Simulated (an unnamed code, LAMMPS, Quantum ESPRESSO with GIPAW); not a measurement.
# 29Si and 19F NMR of a model of amorphous fluorine-doped silica, part 2 of 3

LAMMPS, the unnamed code and Quantum ESPRESSO with GIPAW; PBE.

So far: A classical quench; Relaxation by DFT.

## Step 3: Electric field gradients

Quadrupolar couplings follow from the ground-state density, with its shape near the nuclei restored by PAW, so they come from a single point.

This step: DFT, PBE, plane waves, PAW, scalar-relativistic, field gradients; PAW set soft_1, on the relaxed atoms.

input.yaml reads:

```yaml
crystal:
  lattice:
    - [8.50656514, -0.34706059, -0.12249307]
    - [-0.34706059, 9.76084519, 0.07366479]
    - [-0.12249307, 0.07366479, 8.94858821]
  atoms:
    - { symbol: Si, position: [0.36343535, 0.90947992, -0.0026698] }
    - { symbol: Si, position: [0.415912, 0.20066434, 0.89610773] }
[... 39 atom lines left out ...]
    - { symbol: O, position: [0.68924872, 0.09853854, 0.66392162] }
    - { symbol: O, position: [0.85838975, 0.27251941, 0.83991976] }
    - { symbol: O, position: [0.47050637, 0.6457237, 0.3582812] }
    - { symbol: O, position: [0.75457783, 0.52047272, 0.81577342] }
    - { symbol: O, position: [0.56180816, 0.31526782, 0.90871464] }
    - { symbol: O, position: [0.98065064, 0.17876305, 0.59336142] }
  symmetry: { detect: false }
kpoints:
  mp_grid: { grid: [2, 2, 2] }
scf:
  occupations: { method: fixed }
hamiltonian:
  xc: pbe
  pseudopotentials: { kind: paw, frozen_core: stored, paw: { folder: soft_1 } }
output:
  forces: true
  stress: true
  efg: { quadrupole_moments_barn: { O: -0.02558 } }
  write_density: true
  write_potential: true
  elf: true
  volumetric_format: npy
```

Command:

```console
> dft run input.yaml --threads 4 --pin off --max-ram 16384MiB --backend cpu --events-out ev --progress --plain --runs-dir out
```

What it wrote:

```text
[... set-up, SCF cycles and energies left out ...]
--- PAW observables at the nuclei: V_zz in 10²¹ V/m², potentials from the cell's mean, atoms counted from 1 ---
  atom   1  Si V_zz =    -0.686922   η = 0.8384   by run symmetry: not_imposed
            electrostatic potential = -1352.144582 V   contact ρ = none
  atom   2  Si V_zz =    -0.896112   η = 0.3516   by run symmetry: not_imposed
            electrostatic potential = -1352.206466 V   contact ρ = none
  atom   3  Si V_zz =    +0.874380   η = 0.7077   by run symmetry: not_imposed
            electrostatic potential = -1352.161435 V   contact ρ = none
  atom   4  Si V_zz =    +1.766442   η = 0.8010   by run symmetry: not_imposed
            electrostatic potential = -1352.232541 V   contact ρ = none
  atom   5  Si V_zz =    +0.821805   η = 0.4723   by run symmetry: not_imposed
            electrostatic potential = -1352.194183 V   contact ρ = none
  atom   6  Si V_zz =    +0.945784   η = 0.9380   by run symmetry: not_imposed
            electrostatic potential = -1351.977919 V   contact ρ = none
  atom   7  Si V_zz =    +0.285391   η = 0.8508   by run symmetry: not_imposed
            electrostatic potential = -1352.101735 V   contact ρ = none
  atom   8  Si V_zz =    -0.673231   η = 0.1658   by run symmetry: not_imposed
            electrostatic potential = -1352.046474 V   contact ρ = none
  atom   9  Si V_zz =    -1.396610   η = 0.2879   by run symmetry: not_imposed
            electrostatic potential = -1352.186098 V   contact ρ = none
  atom  10  Si V_zz =    -1.018877   η = 0.8074   by run symmetry: not_imposed
            electrostatic potential = -1352.133222 V   contact ρ = none
  atom  11  Si V_zz =    +1.172379   η = 0.6013   by run symmetry: not_imposed
            electrostatic potential = -1352.068752 V   contact ρ = none
  atom  12  Si V_zz =    +1.491294   η = 0.1581   by run symmetry: not_imposed
            electrostatic potential = -1352.044038 V   contact ρ = none
  atom  13  Si V_zz =    +0.569318   η = 0.5117   by run symmetry: not_imposed
            electrostatic potential = -1352.083050 V   contact ρ = none
  atom  14  Si V_zz =    +0.919194   η = 0.3494   by run symmetry: not_imposed
            electrostatic potential = -1352.213289 V   contact ρ = none
  atom  15  Si V_zz =    +1.219146   η = 0.4106   by run symmetry: not_imposed
            electrostatic potential = -1351.928992 V   contact ρ = none
  atom  16  F  V_zz =   +11.821147   η = 0.0519   by run symmetry: not_imposed
            electrostatic potential = -733.179452 V   contact ρ = none
  atom  17  F  V_zz =   +11.873485   η = 0.0354   by run symmetry: not_imposed
            electrostatic potential = -733.107125 V   contact ρ = none
  atom  18  F  V_zz =   +11.832522   η = 0.0548   by run symmetry: not_imposed
            electrostatic potential = -733.137559 V   contact ρ = none
  atom  19  F  V_zz =   +11.393381   η = 0.0676   by run symmetry: not_imposed
            electrostatic potential = -733.122403 V   contact ρ = none
  atom  20  O  V_zz =   +10.935057   η = 0.0441   by run symmetry: not_imposed   C_q = -6.7636 MHz
            electrostatic potential = -616.767977 V   contact ρ = none
  atom  21  O  V_zz =    +9.475816   η = 0.4238   by run symmetry: not_imposed   C_q = -5.8610 MHz
            electrostatic potential = -616.835599 V   contact ρ = none
  atom  22  O  V_zz =   +10.784753   η = 0.0441   by run symmetry: not_imposed   C_q = -6.6706 MHz
            electrostatic potential = -616.812071 V   contact ρ = none
  atom  23  O  V_zz =   +11.052668   η = 0.0471   by run symmetry: not_imposed   C_q = -6.8363 MHz
            electrostatic potential = -616.820137 V   contact ρ = none
  atom  24  O  V_zz =    +8.816519   η = 0.4484   by run symmetry: not_imposed   C_q = -5.4532 MHz
            electrostatic potential = -616.927721 V   contact ρ = none
  atom  25  O  V_zz =    +9.727290   η = 0.3066   by run symmetry: not_imposed   C_q = -6.0165 MHz
[...]
atom  26  O  V_zz =   +10.431658   η = 0.1266   by run symmetry: not_imposed   C_q = -6.4522 MHz
[...]
atom  27  O  V_zz =   +10.310437   η = 0.1021   by run symmetry: not_imposed   C_q = -6.3772 MHz
[...]
atom  28  O  V_zz =   +10.847026   η = 0.0560   by run symmetry: not_imposed   C_q = -6.7091 MHz
[...]
atom  29  O  V_zz =   +10.639609   η = 0.1866   by run symmetry: not_imposed   C_q = -6.5808 MHz
[...]
atom  30  O  V_zz =    +9.904446   η = 0.2118   by run symmetry: not_imposed   C_q = -6.1261 MHz
[...]
atom  31  O  V_zz =    +9.072089   η = 0.3229   by run symmetry: not_imposed   C_q = -5.6113 MHz
[...]
atom  32  O  V_zz =   +10.909888   η = 0.0572   by run symmetry: not_imposed   C_q = -6.7480 MHz
[...]
atom  33  O  V_zz =    +9.021139   η = 0.3630   by run symmetry: not_imposed   C_q = -5.5798 MHz
[...]
atom  34  O  V_zz =   +10.618651   η = 0.0990   by run symmetry: not_imposed   C_q = -6.5679 MHz
[...]
atom  35  O  V_zz =    +9.787760   η = 0.3098   by run symmetry: not_imposed   C_q = -6.0539 MHz
[...]
atom  36  O  V_zz =    +9.223848   η = 0.3075   by run symmetry: not_imposed   C_q = -5.7051 MHz
[...]
atom  37  O  V_zz =   +10.310007   η = 0.1481   by run symmetry: not_imposed   C_q = -6.3770 MHz
[...]
atom  38  O  V_zz =   +11.305432   η = 0.0349   by run symmetry: not_imposed   C_q = -6.9927 MHz
[...]
atom  39  O  V_zz =    +9.734055   η = 0.2197   by run symmetry: not_imposed   C_q = -6.0207 MHz
[...]
atom  40  O  V_zz =   +10.109153   η = 0.1741   by run symmetry: not_imposed   C_q = -6.2527 MHz
            electrostatic potential = -616.920011 V   contact ρ = none
  atom  41  O  V_zz =   +10.364667   η = 0.1733   by run symmetry: not_imposed   C_q = -6.4108 MHz
            electrostatic potential = -616.756834 V   contact ρ = none
  atom  42  O  V_zz =   +10.827816   η = 0.0555   by run symmetry: not_imposed   C_q = -6.6972 MHz
            electrostatic potential = -616.760297 V   contact ρ = none
  atom  43  O  V_zz =   +10.170776   η = 0.1631   by run symmetry: not_imposed   C_q = -6.2908 MHz
            electrostatic potential = -616.926052 V   contact ρ = none
  atom  44  O  V_zz =   +10.773735   η = 0.0689   by run symmetry: not_imposed   C_q = -6.6638 MHz
            electrostatic potential = -616.746208 V   contact ρ = none
  atom  45  O  V_zz =   +10.999145   η = 0.1087   by run symmetry: not_imposed   C_q = -6.8032 MHz
            electrostatic potential = -616.865007 V   contact ρ = none
  atom  46  O  V_zz =   +10.867868   η = 0.0997   by run symmetry: not_imposed   C_q = -6.7220 MHz
            electrostatic potential = -616.824558 V   contact ρ = none
  atom  47  O  V_zz =   +10.301090   η = 0.1146   by run symmetry: not_imposed   C_q = -6.3714 MHz
            electrostatic potential = -616.864130 V   contact ρ = none
--- Band table (eV; the first three rows and the last of 8) ---
[...]
```

Wall time 37 s (4 threads of Arm Neoverse V1, shared host); peak memory 2.8 GiB; 2.4 min of CPU time.

The largest coupling is 7.0 MHz, on O38 (bridging Si-O-Si).

ELF in the ac plane at fractional y = 0.646, with atoms of Si and F and O within 0.2 Å of it. It is the smooth field of the valence electrons, not physical close to the nuclei.

Ten even steps from '_' (0.00) to '@' (0.83), each cell a mean:
```
--..______________________::::::__________..--==
++--..__________________________________..--++**
**==::____________________________..::..::==**##
++--..__________________________..::--::::==****
--..____________......__________..::--::::--====
____________::==++**++--..__..::::::::::....::..
..________..++%%@@@@@@##--__::--====....::====--
**::______::**@@@@%%@@@@++....==++==::--##@@@@%%
%%==______..++@@%%==##@@++..__::--::::**@@@@%%@@
%%--________--##@@%%@@%%==..__....__::##@@**++@@
##::::==++--::==%%@@%%++::__________::##@@%%%%@@
==--**%%%%%%++::--==--::..__________..++##@@@@%%
..++@@@@%%@@%%==..--++**++==::________..--++++--
::**@@%%##@@%%==--##@@@@@@%%**..________..::::::
..==%%@@@@@@##::==@@%%**%%@@##::______::++****==
--::++%%@@%%==..==@@%%++%%@@**..____::**%%@@@@%%
==....==++==..__--%%@@@@@@%%==..____::%%@@@@@@%%
==..____..______::++##%%##==....____..##@@@@@@%%
::________________..----::--====::____==%%@@%%**
..____________________..==##%%%%##--__..--++++--
______________________::**@@%%%%@@**..____....__
______________________--##@@##%%@@##..__________
______________________::##@@@@@@%%++..__________
______________________..==##%%##++..____________
```
Columns run along a (8.5 Å), rows up along c (8.9 Å). Atoms in or near the plane, at fractional coordinates: Si at (0.82, 0.74), Si at (0.99, 0.43), F at (0.61, 0.10), O at (0.91, 0.59), O at (0.39, 0.64), O at (0.47, 0.36).

Electrostatic potential energy in the ac plane at fractional y = 0.646, with atoms of Si and F and O within 0.2 Å of it. With pseudopotentials it is smooth inside the atoms' cores, unlike the true potential.

Ten even steps from '_' (-35 eV) to '@' (8 eV), each cell a mean:
```
@@@@@@@@@@@@@@@@@@@@@@@@@@@@@@@@@@@@@@@@@@@@@@@@
@@@@@@@@@@@@@@@@@@@@@@@@@@@@@@@@@@@@@@@@@@@@@@@@
@@@@@@@@@@@@@@@@@@@@@@@@@@@@@@@@@@@@%%%%%%%%@@@@
@@@@@@@@@@@@@@@@@@@@@@@@@@@@@@@@@@%%##++++##%%@@
@@@@@@@@@@@@@@@@@@@@@@@@@@@@@@@@%%##--....--##%%
@@@@@@@@@@@@@@@@@@@@@@@@@@@@@@@@%%++__--::..++%%
@@@@@@@@@@@@@@@@%%**##%%@@@@@@@@%%++__::::..**%%
@@@@@@@@@@@@@@%%::__..**@@@@@@@@%%##--....--**%%
@@@@@@@@@@@@@@##______++@@@@@@@@@@%%##**==____--
%%@@@@@@@@@@@@##--__::##@@@@@@@@@@@@@@%%==____..
##%%@@@@@@@@%%**++==##%%@@@@@@@@@@@@@@@@**..__::
--++##########==::--**%%@@@@@@@@@@@@@@@@%%**--::
....++::..--**--..::++##@@@@@@@@@@@@@@@@%%**....
--..--____..**++--====--++@@@@@@@@@@@@@@%%++__--
__::++--::++%%####**____..**@@@@@@@@@@@@%%**::__
==**%%%%%%@@@@@@%%**______++@@@@@@@@@@@@%%**++==
%%%%@@@@@@@@@@@@@@%%==..--##%%@@@@@@@@@@##====##
@@@@@@@@@@@@@@@@@@@@%%########%%@@@@@@@@%%**##%%
@@@@@@@@@@@@@@@@@@@@%%%%######%%@@@@@@@@@@@@@@@@
@@@@@@@@@@@@@@@@@@@@@@%%####++**%%@@@@@@@@@@@@@@
@@@@@@@@@@@@@@@@@@@@@@@@%%--____++@@@@@@@@@@@@@@
@@@@@@@@@@@@@@@@@@@@@@@@%%::____==@@@@@@@@@@@@@@
@@@@@@@@@@@@@@@@@@@@@@@@@@**::--##@@@@@@@@@@@@@@
@@@@@@@@@@@@@@@@@@@@@@@@@@@@@@@@@@@@@@@@@@@@@@@@
```
Columns run along a (8.5 Å; values clipped at the 3rd and 97th percentile), rows up along c (8.9 Å). Atoms in or near the plane, at fractional coordinates: Si at (0.82, 0.74), Si at (0.99, 0.43), F at (0.61, 0.10), O at (0.91, 0.59), O at (0.39, 0.64), O at (0.47, 0.36).

## Step 4: Ground state in pw.x

gipaw.x reads the ground state of pw.x, so the SCF is repeated there with files that carry the core reconstruction and a tight threshold. One k-point at (¼, ¼, ¼) stands for the zone, which converges faster than Γ at the same cost.

A patched development version of Quantum ESPRESSO. The PAW files were made with ld1.x from the pslibrary 1.0.0 recipes, with GIPAW reconstruction switched on.

scf.in reads:

```
&control
  calculation = 'scf'
  prefix = 'x'
  outdir = './tmp/'
  pseudo_dir = './'
/
&system
  ibrav = 0
  nat = 47
  ntyp = 3
  ecutwfc = 50
  ecutrho = 330
  nbnd = 128
  nosym = .true.
/
&electrons
  conv_thr = 1.0d-09
  mixing_beta = 0.7
  electron_maxstep = 100
/
ATOMIC_SPECIES
  Si 28.085 Si.pbe-n-kjpaw_psl.1.0.0-gipaw.UPF
  F 18.998 F.pbe-n-kjpaw_psl.1.0.0-gipaw.UPF
  O 15.999 O.pbe-n-kjpaw_psl.1.0.0-gipaw.UPF
CELL_PARAMETERS angstrom
  8.50656514 -0.34706059 -0.12249307
  -0.34706059 9.76084519 0.07366479
  -0.12249307 0.07366479 8.94858821
ATOMIC_POSITIONS crystal
  Si 0.36343535 0.90947992 -0.00266980
  Si 0.41591200 0.20066434 0.89610773
  Si 0.86784360 0.90983450 0.27458350
  Si 0.92359437 0.44265993 0.21692789
  Si -0.00449676 0.19036761 0.41301885
  Si 0.34463273 0.58111098 0.47830283
  Si 0.82143603 0.66567970 0.74353859
  Si 0.98720513 0.89438825 0.93926101
  Si 0.50708034 0.08160728 0.60528746
  Si 0.49109482 0.78715508 0.69884735
  Si 0.86497290 0.14118618 0.73194650
  Si 0.54223485 0.74906977 0.23078095
  Si 0.74376806 0.37847589 0.91220470
  Si 0.98995121 0.66631367 0.42973604
  Si 0.35514298 0.27494413 0.38760061
  F 0.25819458 0.26763162 0.93377496
  F 0.41182979 0.31876363 0.22475352
  F 0.60847627 0.65918267 0.10288875
  F 0.09391417 0.45875683 0.14526989
  O 0.16721999 0.61695461 0.43136455
  O 0.46031696 0.91708023 0.58497228
  O 0.43796779 0.82486634 0.86500067
  O 0.17553509 0.91198738 -0.02955947
  O 0.88722171 0.58509593 0.29614671
  O 0.40359049 0.83588145 0.15677431
  O 0.67737749 0.76113138 0.70246718
  O 0.89231655 0.06792146 0.32702608
  O 0.91314101 0.63601072 0.59162989
  O 0.35453137 0.41442204 0.48627573
  O 0.48098731 0.16900889 0.45133957
  O 0.98922441 0.82796768 0.38212176
  O 0.90046742 0.90029774 0.09769488
  O 0.39207847 0.14419016 0.72585650
  O 0.79579040 0.40299248 0.08614330
  O 0.38977759 0.64859522 0.64106023
  O 0.44127515 0.06812414 1.00518367
  O 0.68579363 0.85017753 0.30008259
  O 0.93206559 1.01548336 0.82813711
  O -0.07640446 0.33040901 0.35175345
  O 0.94299273 0.74624181 0.86181455
  O 0.18183646 0.19336920 0.37482309
  O 0.68924872 0.09853854 0.66392162
  O 0.85838975 0.27251941 0.83991976
  O 0.47050637 0.64572370 0.35828120
  O 0.75457783 0.52047272 0.81577342
  O 0.56180816 0.31526782 0.90871464
  O 0.98065064 0.17876305 0.59336142
K_POINTS crystal
  1
  0.25 0.25 0.25 1
```

Command:

```console
> mpirun -np 4 pw.x -in scf.in > scf.out
```

What it wrote:

```text
bravais-lattice index     =            0
     lattice parameter (alat)  =      16.0901  a.u.
     unit-cell volume          =    5005.5662 (a.u.)^3
     number of atoms/cell      =           47
     number of atomic types    =            3
     number of electrons       =       256.00
     number of Kohn-Sham states=          128
     kinetic-energy cutoff     =      50.0000  Ry
     charge density cutoff     =     330.0000  Ry
     scf convergence threshold =      1.0E-09
     mixing beta               =       0.7000
     number of iterations used =            8  plain     mixing
     Exchange-correlation= SLA-PW-PBX-PBC
                           (   1   4   3   4   0   0   0)
[...]
Si                4.00    28.08500     Si( 1.00)
     F                 7.00    18.99800     F ( 1.00)
     O                 6.00    15.99900     O ( 1.00)

     No symmetry found
[...]
number of k points=     1
[...]
Dense  grid:   506713 G-vectors     FFT dimensions: (  96, 108, 100)

     Smooth grid:   239031 G-vectors     FFT dimensions: (  75,  90,  80)

     Check: negative core charge=   -0.000003

     Initial potential from superposition of free atoms

     starting charge     255.9916, renormalised to     256.0000
     Starting wfcs are  188 randomized atomic wfcs

     Self-consistent Calculation

     iteration #  1     ecut=    50.00 Ry     beta= 0.70
     Davidson diagonalization with overlap
     ethr =  1.00E-02,  avg # of iterations =  2.0

     total energy              =   -2099.83175651 Ry
     estimated scf accuracy    <      14.67759957 Ry

     iteration #  2     ecut=    50.00 Ry     beta= 0.70
     Davidson diagonalization with overlap
     ethr =  5.73E-03,  avg # of iterations =  6.0

     total energy              =   -2108.71652833 Ry
     estimated scf accuracy    <       6.48303245 Ry

     iteration #  3     ecut=    50.00 Ry     beta= 0.70
     Davidson diagonalization with overlap
     ethr =  2.53E-03,  avg # of iterations =  2.0

     total energy              =   -2108.89412144 Ry
     estimated scf accuracy    <       1.69688024 Ry

     iteration #  4     ecut=    50.00 Ry     beta= 0.70
     Davidson diagonalization with overlap
     ethr =  6.63E-04,  avg # of iterations =  6.0

     total energy              =   -2109.83819651 Ry
     estimated scf accuracy    <       0.09614719 Ry

     iteration #  5     ecut=    50.00 Ry     beta= 0.70
     Davidson diagonalization with overlap
     ethr =  3.76E-05,  avg # of iterations =  7.0

     total energy              =   -2109.97680587 Ry
     estimated scf accuracy    <       0.08887237 Ry

     iteration #  6     ecut=    50.00 Ry     beta= 0.70
     Davidson diagonalization with overlap
     ethr =  3.47E-05,  avg # of iterations =  2.0

     total energy              =   -2109.98724075 Ry
     estimated scf accuracy    <       0.00610868 Ry

[...]
total energy              =   -2110.00200648 Ry
[...]
iteration # 25     ecut=    50.00 Ry     beta= 0.70
     Davidson diagonalization with overlap
     ethr =  4.34E-11,  avg # of iterations =  5.0

     total energy              =   -2110.00200653 Ry
     estimated scf accuracy    <       0.00000001 Ry

     iteration # 26     ecut=    50.00 Ry     beta= 0.70
     Davidson diagonalization with overlap
     ethr =  4.27E-12,  avg # of iterations =  6.0

     total energy              =   -2110.00200654 Ry
     estimated scf accuracy    <          3.5E-09 Ry

     iteration # 27     ecut=    50.00 Ry     beta= 0.70
     Davidson diagonalization with overlap
     ethr =  1.36E-12,  avg # of iterations =  6.0

     End of self-consistent calculation
     [one-electron energies left out]

!    total energy              =   -2110.00200655 Ry
     total all-electron energy =    -13719.553703 Ry
     estimated scf accuracy    <          3.7E-10 Ry

     The total energy is the sum of the following terms:
     one-electron contribution =    -890.32884976 Ry
     hartree contribution      =     572.45128019 Ry
     xc contribution           =    -345.36557619 Ry
     ewald contribution        =    -600.57704297 Ry
     one-center paw contrib.   =    -846.18181782 Ry

     convergence has been achieved in  27 iterations
[...]
JOB DONE.
```

(Continued in part 3 of 3.)

[Banner, clock, file and message-heading lines were taken out of the pw.x and gipaw.x logs.]

[Logs are printed without paths, hosts, clocks, repeated set-up lines and the standing remarks that a program may print on its own settings, such as how far it seeks lower states.]

[Hosts, paths, dates, database ids (printed as entryN), source tags and the programs' standing remarks are cut or masked in the printed files.]

[Where a shifted k mesh is named, it is that of the shielding runs; field gradients and relaxations by the unnamed code can have run on the unshifted mesh.]

[This study's Quantum ESPRESSO runs used a patched development version (8.0dev).]
